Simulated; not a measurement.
# ScCl3 bilayer (AA) in a perpendicular field, part 2 of 2

Aim: how the ScCl3 bilayer (AA) screens a field along its normal, and what the field does to its bands. A positive field points along +c.

Plane-wave DFT, PBE-D3(BJ), built-in PAW.

So far, gap on the k-mesh (eV): step 2 (relaxation) 3.78; step 5 (atoms held, field -0.03 V/Å) 3.76; step 6 (single point, field 0.15 V/Å) 3.53; step 7 (atoms held, field 0.25 V/Å) 3.33; step 8 (single point, field -0.25 V/Å) 3.33.

## (10) Field on, atoms free, field 0.1 V/Å

This step: plane-wave DFT, PBE-D3(BJ), built-in PAW.

Now the atoms may follow the field. A weak field makes forces of meV/Å to tens of meV/Å, so the force tolerance is set well below the usual one.

File input.yaml:

```yaml
crystal:
  lattice:
    - [6.3542857664, 0.0, 0.0]
    - [-3.1771428832, 5.5029728966, 0.0]
    - [0.0, 0.0, 26.8163007513]
  atoms:
    - { symbol: Cl, position: [0.6415935208, 0.0, 0.335616761] }
    - { symbol: Cl, position: [0.0, 0.6415935208, 0.335616761] }
    - { symbol: Cl, position: [0.3584064792, 0.3584064792, 0.335616761] }
    - { symbol: Sc, position: [0.3333333333, 0.6666666667, 0.3887848629] }
    - { symbol: Sc, position: [0.6666666667, 0.3333333333, 0.3887848629] }
    - { symbol: Cl, position: [0.3549019023, 0.0, 0.4414342315] }
    - { symbol: Cl, position: [0.0, 0.3549019023, 0.4414342315] }
    - { symbol: Cl, position: [0.6450980977, 0.6450980977, 0.4414342315] }
    - { symbol: Cl, position: [0.6450980977, 0.0, 0.5585657685] }
    - { symbol: Cl, position: [0.0, 0.6450980977, 0.5585657685] }
    - { symbol: Cl, position: [0.3549019023, 0.3549019023, 0.5585657685] }
    - { symbol: Sc, position: [0.3333333333, 0.6666666667, 0.6112151371] }
    - { symbol: Sc, position: [0.6666666667, 0.3333333333, 0.6112151371] }
    - { symbol: Cl, position: [0.3584064792, 0.0, 0.664383239] }
    - { symbol: Cl, position: [0.0, 0.3584064792, 0.664383239] }
    - { symbol: Cl, position: [0.6415935208, 0.6415935208, 0.664383239] }
kpoints:
  mp_grid: { grid: [6, 6, 1] }
hamiltonian:
  xc: pbe
  dispersion: d3bj
scf:
  occupations: { method: fermi_dirac, width: 0.02585 }
  convergence: { dr2_threshold: 1.0e-10 }
efield:
  axis: 3
  dipole_correction: true
  ramp_position: 0.9523
  ramp_width: 0.0955
  amplitude: 0.1
relax:
  f_tol: 0.001
  max_steps: 60
output:
  write_potential: true
  write_density: true
  volumetric_format: npy
```

Command:

```bash
$ dft run input.yaml --threads 4 --pin off --max-ram 12288MiB --backend cpu --events-out ev --progress --plain --runs-dir out
```

Wall time 39 s (4 threads of Intel Xeon Platinum 8375C at 2.90GHz (Ice Lake), shared host); peak memory 1.9 GiB.

The steps of the relaxation:

| step | energy less that of the first step (eV) | largest force component (eV/Å) |
| --- | --- | --- |
| 1 | 0.0000 | 0.0759 |
| 2 | -0.0007 | 0.0099 |
| 3 | -0.0007 | 0.0026 |
| 4 | -0.0007 | 0.0008 |

Forces are held to the 6 operations that the run works with; a distortion that breaks them can't arise in this run.

The relaxed structure:

```xyz
16
Lattice="6.3543 0.0000 0.0000 -3.1771 5.5030 0.0000 0.0000 0.0000 26.8163" Properties=species:S:1:pos:R:3
Cl    4.0748    0.0000    8.9968
Cl   -2.0374    3.5289    8.9968
Cl    1.1397    1.9741    8.9968
Sc    0.0000    3.6686   10.4283
Sc    3.1771    1.8343   10.4283
Cl    2.2527    0.0000   11.8344
Cl   -1.1264    1.9509   11.8344
Cl    2.0508    3.5521   11.8344
Cl    4.0978    0.0000   14.9791
Cl   -2.0489    3.5488   14.9791
Cl    1.1282    1.9541   14.9791
Sc    0.0000    3.6686   16.3963
Sc    3.1771    1.8343   16.3963
Cl    2.2757    0.0000   17.8168
Cl   -1.1378    1.9708   17.8168
Cl    2.0393    3.5322   17.8168
```

Numbers from this step:

* gap on the k-mesh: 3.668 eV
* dipole along the normal: 0.1681 e·Å

The relaxation took 4 steps and lowered the energy by 7.5e-4 eV; the largest force on the free atoms ends at 8.1e-4 eV/Å.

The dipole is 0.168 e·Å, and the gap on the mesh 3.668 eV.

## (11) Field on, atoms free, field -0.1 V/Å

The opposite sign, again from the field-free geometry; the difference of the two cancels what relaxes without a field.

input.yaml: that of step 10 with these lines changed.

```diff
@@ -35,3 +35,3 @@
   ramp_width: 0.0955
-  amplitude: 0.1
+  amplitude: -0.1
 relax:
```

Wall time 37 s (4 threads); peak memory 1.9 GiB; 2.4 min of CPU time.

Relaxation path:

| step | energy less that of the first step (eV) | largest force component (eV/Å) |
| --- | --- | --- |
| 1 | 0.0000 | 0.0759 |
| 2 | -0.0007 | 0.0099 |
| 3 | -0.0007 | 0.0026 |
| 4 | -0.0007 | 0.0008 |

The run keeps the 6 symmetry operations that it works with, so distortions that break them were not tested.

The relaxed structure:

```cif
data_structure
_symmetry_space_group_name_H-M 'P 1'
_symmetry_Int_Tables_number 1
_cell_length_a 6.3543
_cell_length_b 6.3543
_cell_length_c 26.8163
_cell_angle_alpha 90.000
_cell_angle_beta 90.000
_cell_angle_gamma 120.000
_cell_volume 937.70
loop_
_atom_site_label
_atom_site_type_symbol
_atom_site_fract_x
_atom_site_fract_y
_atom_site_fract_z
_atom_site_occupancy
Cl1 Cl 0.64187 0.00000 0.33560 1
Cl2 Cl 0.00000 0.64187 0.33560 1
Cl3 Cl 0.35813 0.35813 0.33560 1
Sc4 Sc 0.33333 0.66667 0.38857 1
Sc5 Sc 0.66667 0.33333 0.38857 1
Cl6 Cl 0.35511 0.00000 0.44142 1
Cl7 Cl 0.00000 0.35511 0.44142 1
Cl8 Cl 0.64489 0.64489 0.44142 1
Cl9 Cl 0.64548 0.00000 0.55868 1
Cl10 Cl 0.00000 0.64548 0.55868 1
Cl11 Cl 0.35452 0.35452 0.55868 1
Sc12 Sc 0.33333 0.66667 0.61112 1
Sc13 Sc 0.66667 0.33333 0.61112 1
Cl14 Cl 0.35873 0.00000 0.66450 1
Cl15 Cl 0.00000 0.35873 0.66450 1
Cl16 Cl 0.64127 0.64127 0.66450 1
```

Numbers from this step:

* dipole along the normal: -0.1681 e·Å

The relaxation took 4 steps and lowered the energy by 7.5e-4 eV; the largest force on the free atoms ends at 8.1e-4 eV/Å.

The dipole is -0.168 e·Å, and the gap on the mesh 3.668 eV.

## (12) Response, atoms relaxed

This step: plane-wave DFT, PBE-D3(BJ), built-in PAW; response to a field along the normal, atoms relaxed.

The same analysis on the two relaxed runs holds the ionic part too; their mesh is coarser, so small differences from the held value can come from that.

Numbers from this step:

```
equivalent conductor thickness p/(ε₀AE) : 8.701 Å
distance between the outer atoms        : 8.820 Å
```

Dipole of the cell against applied field:

| applied field (V/Å) | dipole of the cell (e·Å) |
| --- | --- |
| -0.1000 | -0.168 |
| 0.1000 | 0.168 |

Local field over the applied field, running mean. From the potentials at -0.1 and 0.1 V/Å; running mean over 2.5 Å. The local field over applied field by z:

| z (Å) | local field over applied field |
| --- | --- |
| 4.5 | 1.000 |
| 5.0 | 0.999 |
| 5.5 | 0.996 |
| 6.0 | 0.985 |
| 6.5 | 0.947 |
| 7.0 | 0.828 |
| 7.5 | 0.725 |
| 8.0 | 0.678 |
| 8.5 | 0.591 |
| 9.0 | 0.334 |
| 9.5 | 0.0211 |
| 10.0 | -0.0993 |
| 10.5 | -0.111 |
| 11.0 | -0.0658 |
| 11.5 | 0.0902 |
| 12.0 | 0.428 |
| 12.5 | 0.592 |
| 13.0 | 0.525 |
| 13.5 | 0.479 |
| 14.0 | 0.570 |
| 14.5 | 0.558 |
| 15.0 | 0.309 |
| 15.5 | 0.0112 |
| 16.0 | -0.0963 |
| 16.5 | -0.113 |
| 17.0 | -0.0667 |
| 17.5 | 0.109 |
| 18.0 | 0.453 |
| 18.5 | 0.639 |
| 19.0 | 0.694 |
| 19.5 | 0.749 |
| 20.0 | 0.886 |
| 20.5 | 0.966 |
| 21.0 | 0.991 |
| 21.5 | 0.997 |
| 22.0 | 0.999 |
| 22.5 | 1.000 |

The induced electron density oscillates, so the rows of the table below give means over windows of 2.53 Å about each position, cut where the curve ends. Its maxima inside the range that stand out by 2 % of the span (Å: e/Å³ per V/Å): 8.3: 0.0103, 10.9: 0.0399, 14.3: 0.0103, 16.8: 0.0395. Its minima: 10.0: -0.0395, 12.5: -0.0103, 15.9: -0.0399, 18.5: -0.0103.

Electrons, planar mean, per unit field. Table of induced electron density by z; means over each step:

| z (Å) | induced electron density (e/Å³ per V/Å) |
| --- | --- |
| 5.29 | 3.5e-5 |
| 7.82 | 0.00359 |
| 10.35 | -4.6e-5 |
| 12.88 | -0.00183 |
| 15.41 | -0.00665 |
| 17.94 | 0.00540 |
| 20.47 | -5.0e-4 |

The induced dipole is that of a conductor 8.70 Å thick.

## (13) A changed input: basis.xc_grid = 2

This step: plane-wave DFT, PBE-D3(BJ), built-in PAW.

A run with a changed input: it repeats the earlier run at 0.03 V/Å with basis.xc_grid to 2.

input.yaml: that of step 11 with these lines changed.

```diff
@@ -23,3 +23,6 @@
 kpoints:
-  mp_grid: { grid: [6, 6, 1] }
+  mp_grid: { grid: [12, 12, 1] }
+  band_path:
+    path: [[0, 0, 0], [0.5, 0, 0], [0.33333333, 0.33333333, 0], [0, 0, 0]]
+    npoints: 16
 hamiltonian:
@@ -33,8 +36,5 @@
   dipole_correction: true
-  ramp_position: 0.9523
-  ramp_width: 0.0955
-  amplitude: -0.1
-relax:
-  f_tol: 0.001
-  max_steps: 60
+  ramp_position: 0.97
+  ramp_width: 0.06
+  amplitude: 0.03
 output:
@@ -43 +43,3 @@
   volumetric_format: npy
+basis:
+  xc_grid: 2
```

Run time: 64 s. Hardware: 4 threads; peak memory 3.3 GiB; 4.2 min of CPU time.

Numbers from this step:

| Quantity | Value |
| --- | --- |
| gap on the k-mesh | 3.755 eV |
| dipole along the normal | 0.04607 e·Å |
| gap along the path | 3.755 eV |
| smallest direct gap along the path | 3.755 eV |
| gap, the smaller of path and mesh | 3.755 eV |

Electronic bands along the path, in eV, zero at the Fermi level of the run, which the smearing sets inside the gap:

| point | band 61 | band 62 | band 63 | band 64 | band 65 | band 66 | band 67 | band 68 |
| --- | --- | --- | --- | --- | --- | --- | --- | --- |
| Γ | -1.97 | -1.97 | -1.90 | -1.90 | 2.21 | 2.21 | 2.25 | 2.28 |
| halfway | -2.07 | -1.99 | -1.95 | -1.92 | 2.04 | 2.08 | 2.10 | 2.15 |
| M | -2.02 | -1.98 | -1.98 | -1.88 | 1.88 | 1.95 | 1.97 | 2.03 |
| halfway | -2.07 | -2.05 | -1.97 | -1.94 | 1.89 | 1.93 | 1.96 | 1.99 |
| K | -2.15 | -2.09 | -1.98 | -1.98 | 1.90 | 1.90 | 1.96 | 1.96 |
| halfway | -2.07 | -2.04 | -1.99 | -1.92 | 2.02 | 2.03 | 2.09 | 2.10 |
| Γ | -1.97 | -1.97 | -1.90 | -1.90 | 2.21 | 2.21 | 2.25 | 2.28 |

| quantity | this run | earlier run | difference |
| --- | --- | --- | --- |
| dipole along the normal (e·Å) | 0.04607 | 0.04607 | 3.3e-7 |
| gap along the path (eV) | 3.755 | 3.755 | -1.0e-5 |
| smallest direct gap along the path (eV) | 3.755 | 3.755 | -1.0e-5 |
| gap on the k-mesh (eV) | 3.755 | 3.755 | -1.0e-5 |

Nothing in the table moves by 0.01 in its unit (for the dipole 0.5 % and 5e-5 e·Å).

## (14) The same run with other settings

Another changed input: it repeats the earlier run at 0.03 V/Å with scf.mixing.algorithm to anderson, scf.mixing.beta to 0.5, scf.eigensolver.kind to davidson and basis.precision to f64.

input.yaml: that of step 13 with these lines changed.

```diff
@@ -33,2 +33,4 @@
   convergence: { dr2_threshold: 1.0e-10 }
+  mixing: { algorithm: anderson, beta: 0.5 }
+  eigensolver: { kind: davidson }
 efield:
@@ -44,2 +46,2 @@
 basis:
-  xc_grid: 2
+  precision: f64
```

It took 91 s on 4 threads; peak memory 3.1 GiB.

Electronic bands along the path, in eV, zero at the Fermi level of the run, which the smearing sets inside the gap:

(Unchanged from step 13.)

| quantity | this run | earlier run | difference |
| --- | --- | --- | --- |
| dipole along the normal (e·Å) | 0.04607 | 0.04607 | 8.2e-7 |
| gap along the path (eV) | 3.755 | 3.755 | -2.0e-6 |
| smallest direct gap along the path (eV) | 3.755 | 3.755 | -2.0e-6 |
| gap on the k-mesh (eV) | 3.755 | 3.755 | -1.5e-6 |

Nothing in the table moves by 0.01 in its unit (for the dipole 0.5 % and 5e-5 e·Å). The run took 13 SCF cycles against 12.

The path shows a direct gap of 3.76 eV (valence top at M, conduction bottom at M).

## (15) Outcome

```yaml
gap_without_field: 3.78 eV
ionisation_energy_upper_face: 8.11 eV
electron_affinity_upper_face: 4.32 eV
equivalent_conductor_thickness_atoms_held: 7.95 Å
equivalent_conductor_thickness_atoms_relaxed: 8.70 Å
```

The induced dipole equals that of a perfect conductor 7.95 Å thick, while the outer atoms lie 8.82 Å apart; an out-of-plane ε follows only once a thickness t is chosen, by 1 − 1/ε = 7.95 Å / t. The gap goes from 3.78 eV to 3.33 eV at -0.25 V/Å. In a field the lowest empty level of a wide-gap layer can be a state in the vacuum, whose place depends on the cell. Letting the atoms follow the field adds 0.75 Å to the equivalent conductor thickness: the ionic part of the response. With the field reversed the gap is 3.33 eV at 0.25 V/Å. Semilocal functionals give gaps that are too small, and excitons are not included.

[Logs are printed without paths, hosts, clocks, repeated set-up lines and the standing remarks that a program may print on its own settings, such as how far it seeks lower states.]

[Hosts, paths, dates, database ids (printed as entryN), source tags and the programs' standing remarks are cut or masked in the printed files.]

[Maps of the electrostatic potential energy from the program leave out the sawtooth potential of an applied field or a dipole correction, so their vacuum need not be flat; planar profiles and work functions include it.]
